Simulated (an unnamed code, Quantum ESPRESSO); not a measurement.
# tetragonal PbO, 1 layer in an electric field, part 4 of 6

Wanted: polarisability and gap of tetragonal PbO, 1 layer against a perpendicular field.

Quantum ESPRESSO 7.5; plane-wave DFT, PBE, GBRV ultrasoft pseudopotentials; geometry and cross-check by the unnamed code with PAW datasets.

So far. Step 5 (Band structure: no field): Along this path the valence top lies at Γ and the conduction bottom at Γ. Step 6 (Self-consistent run: field 0.1 V/Å): The dipole goes from 0.0000 to 0.0439 e Å, 0.4387 e Å per V/Å.

**7. Electrostatic potential**

Input file f1.pot.in:

```
&inputpp
  prefix = 'f1'
  outdir = './out'
  filplot = 'f1.pot.dat'
  plot_num = 11
/
```

Command:

```sh
> OMP_NUM_THREADS=1 mpirun -n 4 pp.x -in f1.pot.in > f1.pot.out
```

This step gave:

| Item | Value |
| --- | --- |
| slope of the potential above | 0.1001 eV/Å |
| upper vacuum line continued to the top atoms, over the valence top | 4.397 eV |
| slope of the potential below | 0.09979 eV/Å |
| lower vacuum line continued to the bottom atoms, over the valence top | 4.641 eV |

The slope in the vacuum is 0.100 eV/Å for an applied 0.10 V/Å, as it should be.

**8. Self-consistent run: field 0.2 V/Å**

Input file f2.in:

```
&control
  prefix = 'f2'
  outdir = './out'
  pseudo_dir = './pseudo'
  calculation = 'scf'
  tprnfor = .true.
  tefield = .true.
  dipfield = .true.
/
&system
  ibrav = 0
  nat = 4
  ntyp = 2
  ecutwfc = 40
  ecutrho = 200
  occupations = 'smearing'
  smearing = 'fd'
  degauss = 0.004
  edir = 3
  emaxpos = 0.97
  eopreg = 0.04
  eamp = 0.00388938
/
&electrons
  conv_thr = 1e-09
  mixing_beta = 0.4
  electron_maxstep = 120
  mixing_mode = 'plain'
  startingpot = 'file'
/
ATOMIC_SPECIES
  Pb  207.2000  pb_pbe_v1.uspp.F.UPF
  O   15.9990  o_pbe_v1.2.uspp.F.UPF
CELL_PARAMETERS angstrom
  4.04953774610446 0.00000000000000 -0.00000000000000
  0.00000000000000 4.04953774610446 0.00000000000000
  -0.00000000000000 0.00000000000000 18.41421356240000
ATOMIC_POSITIONS crystal
  Pb  0.500000000000 0.000000000000 0.435115647547
  O   -0.000000000000 -0.000000000000 0.500000004129
  O   0.500000000000 0.500000000000 0.500000004129
  Pb  -0.000000000000 0.500000000000 0.564884344194
K_POINTS automatic
  8 8 1 0 0 0
```

Command:

```sh
> cp -r out/f0.save out/f2.save
> OMP_NUM_THREADS=1 mpirun -n 4 pw.x -nk 4 -in f2.in > f2.out
```

Log:

```text
[banner, memory and clock lines left out]
Program PWSCF v.7.5 starts
[...]
number of electrons       =        40.00
     number of Kohn-Sham states=           24
     kinetic-energy cutoff     =      40.0000  Ry
     charge density cutoff     =     200.0000  Ry
[...]
number of k points=    34  Fermi-Dirac smearing, width (Ry)=  0.0040
[...]
Dense  grid:    97433 G-vectors     FFT dimensions: (  36,  36, 160)
[...]
The initial density is read from file :
[...]
negative rho (up, down):  3.525E-02 0.000E+00
[...]
Starting wfcs are   26 randomized atomic wfcs
[...]
negative rho (up, down):  3.516E-02 0.000E+00
[...]
estimated scf accuracy    <       0.01173485 Ry
[...]
negative rho (up, down):  3.515E-02 0.000E+00
[...]
estimated scf accuracy    <       0.01106957 Ry
[...]
negative rho (up, down):  3.513E-02 0.000E+00
[...]
estimated scf accuracy    <       0.00003328 Ry
[...]
negative rho (up, down):  3.516E-02 0.000E+00
[...]
estimated scf accuracy    <       0.00001785 Ry
[...]
negative rho (up, down):  3.520E-02 0.000E+00
[...]
estimated scf accuracy    <       0.00000553 Ry
[...]
negative rho (up, down):  3.521E-02 0.000E+00
[...]
estimated scf accuracy    <       0.00000204 Ry
[...]
negative rho (up, down):  3.521E-02 0.000E+00
[...]
estimated scf accuracy    <       0.00000038 Ry
[...]
negative rho (up, down):  3.523E-02 0.000E+00
[...]
estimated scf accuracy    <       0.00000002 Ry
[...]
negative rho (up, down):  3.523E-02 0.000E+00
[...]
estimated scf accuracy    <       0.00000001 Ry
[...]
negative rho (up, down):  3.523E-02 0.000E+00
[...]
Computed dipole along edir(3) :
        Dipole                0.1660 Ry au,          0.4220 Debye
        Dipole field          0.0010 Ry au,
        E field amplitude [Ha a.u.]:  3.8894E-03
        Potential amp.        0.1914 Ry
        Total length         33.4059 bohr
[...]
the Fermi energy is     0.0849 ev
!    total energy              =    -392.94471855 Ry
     estimated scf accuracy    <          4.2E-10 Ry
     smearing contrib. (-TS)   =      -0.00000000 Ry
     internal energy E=F+TS    =    -392.94471855 Ry
[...]
one-electron contribution =   -1352.03125991 Ry
     hartree contribution      =     691.95962511 Ry
     xc contribution           =    -141.38164401 Ry
     ewald contribution        =     408.50968186 Ry
     electric field correction =      -0.00112159 Ry
     convergence has been achieved in  10 iterations
     negative rho (up, down):  3.523E-02 0.000E+00
[...]
Total force =     0.005660     Total SCF correction =     0.000100
[...]
```

Read from the output:

```
free energy                          : -5346.2853 eV
Fermi energy                         : 0.0849 eV
dipole along the normal              : 0.08786 e·Å
valence top, on the run's zero       : -1.119 eV
conduction bottom, on the run's zero : 1.223 eV
gap by band count                    : 2.343 eV
```

The dipole goes from 0.0000 to 0.0879 e Å, 0.4393 e Å per V/Å.

**9. Electrostatic potential**

Input file f2.pot.in:

```
&inputpp
  prefix = 'f2'
  outdir = './out'
  filplot = 'f2.pot.dat'
  plot_num = 11
/
```

Command:

```sh
> OMP_NUM_THREADS=1 mpirun -n 4 pp.x -in f2.pot.in > f2.pot.out
```

Read from the output:

| Quantity | Value |
| --- | --- |
| slope of the potential above | 0.2001 eV/Å |
| upper vacuum line continued to the top atoms, over the valence top | 4.280 eV |
| slope of the potential below | 0.1997 eV/Å |
| lower vacuum line continued to the bottom atoms, over the valence top | 4.770 eV |

The slope in the vacuum is 0.200 eV/Å for an applied 0.20 V/Å, as it should be.

**10. Band structure: field 0.2 V/Å**

Input file f2.bands.in:

```
&control
  prefix = 'f2.bands'
  outdir = './out'
  pseudo_dir = './pseudo'
  calculation = 'bands'
  tefield = .true.
  dipfield = .true.
/
&system
  ibrav = 0
  nat = 4
  ntyp = 2
  ecutwfc = 40
  ecutrho = 200
  occupations = 'smearing'
  smearing = 'fd'
  degauss = 0.004
  edir = 3
  emaxpos = 0.97
  eopreg = 0.04
  eamp = 0.00388938
  nbnd = 26
/
&electrons
  conv_thr = 1e-07
  mixing_beta = 0.4
  electron_maxstep = 120
  mixing_mode = 'local-TF'
/
ATOMIC_SPECIES
  Pb  207.2000  pb_pbe_v1.uspp.F.UPF
  O   15.9990  o_pbe_v1.2.uspp.F.UPF
CELL_PARAMETERS angstrom
  4.04953774610446 0.00000000000000 -0.00000000000000
  0.00000000000000 4.04953774610446 0.00000000000000
  -0.00000000000000 0.00000000000000 18.41421356240000
ATOMIC_POSITIONS crystal
  Pb  0.500000000000 0.000000000000 0.435115647547
  O   -0.000000000000 -0.000000000000 0.500000004129
  O   0.500000000000 0.500000000000 0.500000004129
  Pb  -0.000000000000 0.500000000000 0.564884344194
K_POINTS crystal_b
4
  0.0000000000 0.0000000000 0.0000000000 14
  0.5000000000 0.0000000000 0.0000000000 14
  0.5000000000 0.5000000000 0.0000000000 14
  0.0000000000 0.0000000000 0.0000000000 1
```

Command:

```sh
> cp -r out/f2.save out/f2.bands.save
> cp out/f2.xml out/f2.bands.xml
> OMP_NUM_THREADS=1 mpirun -n 4 pw.x -nk 4 -in f2.bands.in > f2.bands.out
```

Log:

```text
[banner, memory and clock lines left out]
Program PWSCF v.7.5 starts
[citation notice left out]

[...]
bravais-lattice index     =            0
     lattice parameter (alat)  =       7.6525  a.u.
     unit-cell volume          =    2037.7959 (a.u.)^3
     number of atoms/cell      =            4
     number of atomic types    =            2
     number of electrons       =        40.00
     number of Kohn-Sham states=           26
     kinetic-energy cutoff     =      40.0000  Ry
     charge density cutoff     =     200.0000  Ry
     Exchange-correlation= SLA  PW   PBE  PBE
                           (   1   4   3   4   0   0   0)

[...]
PseudoPot. # 1 for Pb read from file:
     ./pseudo/pb_pbe_v1.uspp.F.UPF
     Pseudo is Ultrasoft + core correction, Zval = 14.0
     Generated by new atomic code, or converted to UPF format
     Using radial grid of  899 points,  6 beta functions with:
                l(1) =   0
                l(2) =   0
                l(3) =   1
                l(4) =   1
                l(5) =   2
                l(6) =   2
     Q(r) pseudized with  6 coefficients,  rinner =    1.000   1.000   1.000
                                                       1.000   1.000

     PseudoPot. # 2 for O  read from file:
     ./pseudo/o_pbe_v1.2.uspp.F.UPF
     Pseudo is Ultrasoft + core correction, Zval =  6.0
     Generated by new atomic code, or converted to UPF format
     Using radial grid of  737 points,  5 beta functions with:
                l(1) =   0
                l(2) =   0
                l(3) =   1
                l(4) =   1
                l(5) =   2
     Q(r) pseudized with  8 coefficients,  rinner =    0.900   0.900   0.900
                                                       0.900   0.900

     atomic species   valence    mass     pseudopotential
     Pb               14.00   207.20000     Pb( 1.00)
     O                 6.00    15.99900     O ( 1.00)

     No symmetry found

[...]
number of k points=    43  Fermi-Dirac smearing, width (Ry)=  0.0040
[...]
Dense  grid:    97433 G-vectors     FFT dimensions: (  36,  36, 160)

     Smooth grid:    69745 G-vectors     FFT dimensions: (  32,  32, 144)

     Check: negative core charge=   -0.000005

     The potential is recalculated from file :
     ./out/f2.bands.save/charge-density

     negative rho (up, down):  3.523E-02 0.000E+00

     Adding external electric field

     Computed dipole along edir(3) :
        Dipole                0.1660 Ry au,          0.4220 Debye
        Dipole field          0.0010 Ry au,

        E field amplitude [Ha a.u.]:  3.8894E-03
        Potential amp.        0.1914 Ry
        Total length         33.4059 bohr

     Starting wfcs are   26 randomized atomic wfcs

     Band Structure Calculation
     Davidson diagonalization with overlap
     c_bands:  1 eigenvalues not converged
     c_bands:  1 eigenvalues not converged

     ethr =  2.50E-10,  avg # of iterations = 86.5

     End of band structure calculation

          k = 0.0000 0.0000 0.0000 (  8687 PWs)   bands (ev):

   -18.5958 -18.2054 -16.5933 -16.5933 -16.5518 -16.5478 -16.4854 -16.4354
   -16.4354 -16.4137 -16.3921 -15.0748  -8.2814  -6.2060  -4.5611  -4.5611
    -2.1969  -2.1622  -2.1622  -1.1195   1.2233   1.5149   2.5128   3.7225
     4.3248   4.5371

          k = 0.0357 0.0000 0.0000 (  8699 PWs)   bands (ev):

   -18.5937 -18.2060 -16.5932 -16.5927 -16.5513 -16.5470 -16.4865 -16.4361
   -16.4347 -16.4092 -16.3922 -15.0780  -8.2805  -6.2159  -4.5637  -4.5542
    -2.2523  -2.1705  -2.1256  -1.1202   1.2479   1.5411   2.5264   3.7353
     4.2849   4.5132

[...]
```

Band numbers count within the set of bands kept for display. The electronic bands at the labelled points (eV, zero at the highest filled level of the SCF mesh; v1 is the highest filled band, c1 the lowest empty one):

```
  point     v4     v3     v2     v1    c1    c2    c3    c4
      Γ  -1.08  -1.04  -1.04   0.00  2.34  2.63  3.63  4.84
halfway  -1.62  -1.42  -1.10  -0.08  3.22  3.60  4.00  4.29
      X  -2.30  -2.29  -0.68  -0.62  3.29  3.46  4.67  4.97
halfway  -1.25  -1.23  -0.84  -0.79  3.33  3.46  5.08  5.33
      M  -1.32  -1.25  -0.43  -0.43  3.18  3.18  5.19  5.19
halfway  -2.13  -1.54  -0.64  -0.26  3.42  3.92  4.34  4.90
      Γ  -1.08  -1.04  -1.04   0.00  2.34  2.63  3.63  4.84
```

Upper empty bands that drop with the field can be states of the vacuum, held by the sawtooth; they depend on the cell's width.

Along this path the valence top lies at Γ and the conduction bottom at Γ.

**11. Self-consistent run: field 0.3 V/Å**

f3.in is the input of step 8 with these lines changed:

```diff
@@ -1,3 +1,3 @@
 &control
-  prefix = 'f2'
+  prefix = 'f3'
   outdir = './out'
@@ -21,3 +21,3 @@
   eopreg = 0.04
-  eamp = 0.00388938
+  eamp = 0.00583407
 /
```

Command:

```sh
> cp -r out/f0.save out/f3.save
> OMP_NUM_THREADS=1 mpirun -n 4 pw.x -nk 4 -in f3.in > f3.out
```

Log:

```text
[banner, memory and clock lines left out]
Program PWSCF v.7.5 starts
[...]
number of electrons       =        40.00
     number of Kohn-Sham states=           24
     kinetic-energy cutoff     =      40.0000  Ry
     charge density cutoff     =     200.0000  Ry
[...]
number of k points=    34  Fermi-Dirac smearing, width (Ry)=  0.0040
[...]
Dense  grid:    97433 G-vectors     FFT dimensions: (  36,  36, 160)
[...]
The initial density is read from file :
[...]
negative rho (up, down):  3.525E-02 0.000E+00
[...]
Starting wfcs are   26 randomized atomic wfcs
[...]
negative rho (up, down):  3.511E-02 0.000E+00
[...]
estimated scf accuracy    <       0.02675736 Ry
[...]
negative rho (up, down):  3.510E-02 0.000E+00
[...]
estimated scf accuracy    <       0.02582933 Ry
[...]
negative rho (up, down):  3.510E-02 0.000E+00
[...]
estimated scf accuracy    <       0.00007322 Ry
[...]
negative rho (up, down):  3.512E-02 0.000E+00
[...]
estimated scf accuracy    <       0.00002933 Ry
[...]
negative rho (up, down):  3.514E-02 0.000E+00
[...]
estimated scf accuracy    <       0.00000467 Ry
[...]
negative rho (up, down):  3.517E-02 0.000E+00
[...]
estimated scf accuracy    <       0.00000119 Ry
[...]
negative rho (up, down):  3.520E-02 0.000E+00
[...]
estimated scf accuracy    <       0.00000016 Ry
[...]
negative rho (up, down):  3.521E-02 0.000E+00
[...]
estimated scf accuracy    <       0.00000002 Ry
[...]
negative rho (up, down):  3.521E-02 0.000E+00
[...]
estimated scf accuracy    <          5.3E-09 Ry
[...]
negative rho (up, down):  3.521E-02 0.000E+00
[...]
Computed dipole along edir(3) :
        Dipole                0.2493 Ry au,          0.6338 Debye
        Dipole field          0.0015 Ry au,
        E field amplitude [Ha a.u.]:  5.8341E-03
        Potential amp.        0.2871 Ry
        Total length         33.4059 bohr
[...]
the Fermi energy is     0.0768 ev
!    total energy              =    -392.94552615 Ry
     estimated scf accuracy    <          7.1E-10 Ry
     smearing contrib. (-TS)   =      -0.00000000 Ry
     internal energy E=F+TS    =    -392.94552615 Ry
[...]
one-electron contribution =   -1352.01359665 Ry
     hartree contribution      =     691.94219201 Ry
     xc contribution           =    -141.38127739 Ry
     ewald contribution        =     408.50968186 Ry
     electric field correction =      -0.00252597 Ry
     convergence has been achieved in  10 iterations
     negative rho (up, down):  3.521E-02 0.000E+00
[...]
Total force =     0.008196     Total SCF correction =     0.000103
[...]
```

Numbers from this step:

| Quantity | Value |
| --- | --- |
| free energy | -5346.2962 eV |
| Fermi energy | 0.0768 eV |
| dipole along the normal | 0.1320 e·Å |
| valence top, on the run's zero | -1.113 eV |
| conduction bottom, on the run's zero | 1.134 eV |
| gap by band count | 2.248 eV |

The dipole goes from 0.0000 to 0.1320 e Å, 0.4398 e Å per V/Å.

**12. Electrostatic potential**

Input file f3.pot.in:

```
&inputpp
  prefix = 'f3'
  outdir = './out'
  filplot = 'f3.pot.dat'
  plot_num = 11
/
```

Command:

```sh
> OMP_NUM_THREADS=1 mpirun -n 4 pp.x -in f3.pot.in > f3.pot.out
```

Read from the output:

| Property | Result |
| --- | --- |
| slope of the potential above | 0.3001 eV/Å |
| upper vacuum line continued to the top atoms, over the valence top | 4.167 eV |
| slope of the potential below | 0.2996 eV/Å |
| lower vacuum line continued to the bottom atoms, over the valence top | 4.904 eV |

The slope in the vacuum is 0.300 eV/Å for an applied 0.30 V/Å, as it should be.

Each curve counts from the valence top of its own run.

The potential energy (potential at 0 V/Å) oscillates, so the rows of the table below give means over windows of 1 Å about each position, cut where the curve ends. Its maxima inside the range that stand out by 2 % of the span (Å: eV): 8.7: -3.53, 9.7: -3.53. Its minima: 7.9: -7.75, 9.2: -6.94, 10.5: -7.75.

The runs together. The potential energy by z; means over each step:

```
z (Å)  potential at 0 V/Å (eV)  potential at 0.1 V/Å (eV)  potential at 0.2 V/Å (eV)  potential at 0.3 V/Å (eV)
    0                     4.52                       3.94                       3.36                       2.78
    1                     4.52                       3.94                       3.37                       2.80
    2                     4.52                       4.04                       3.57                       3.10
    3                     4.52                       4.14                       3.77                       3.40
    4                     4.52                       4.24                       3.97                       3.70
    5                     4.50                       4.32                       4.14                       3.97
    6                     4.25                       4.16                       4.07                       3.99
    7                     1.11                       1.07                       1.04                       1.01
    8                    -6.50                      -6.51                      -6.52                      -6.53
    9                    -5.17                      -5.18                      -5.18                      -5.18
   10                    -5.58                      -5.58                      -5.57                      -5.56
   11                    -2.81                      -2.78                      -2.76                      -2.73
   12                     3.77                       3.84                       3.90                       3.97
   13                     4.46                       4.60                       4.75                       4.90
   14                     4.51                       4.75                       5.00                       5.24
   15                     4.52                       4.86                       5.20                       5.55
   16                     4.52                       4.96                       5.40                       5.85
   17                     4.52                       5.06                       5.60                       6.15
   18                     4.52                       4.92                       5.33                       5.75
```

[end of part 4 of 6]

[Logs are printed without paths, hosts, clocks, repeated set-up lines and the standing remarks that a program may print on its own settings, such as how far it seeks lower states.]

[Hosts, paths, dates, database ids (printed as entryN), source tags and the programs' standing remarks are cut or masked in the printed files.]

[Maps of the electrostatic potential energy from the unnamed code leave out the sawtooth potential of an applied field or a dipole correction, so their vacuum need not be flat; planar profiles and work functions include it.]
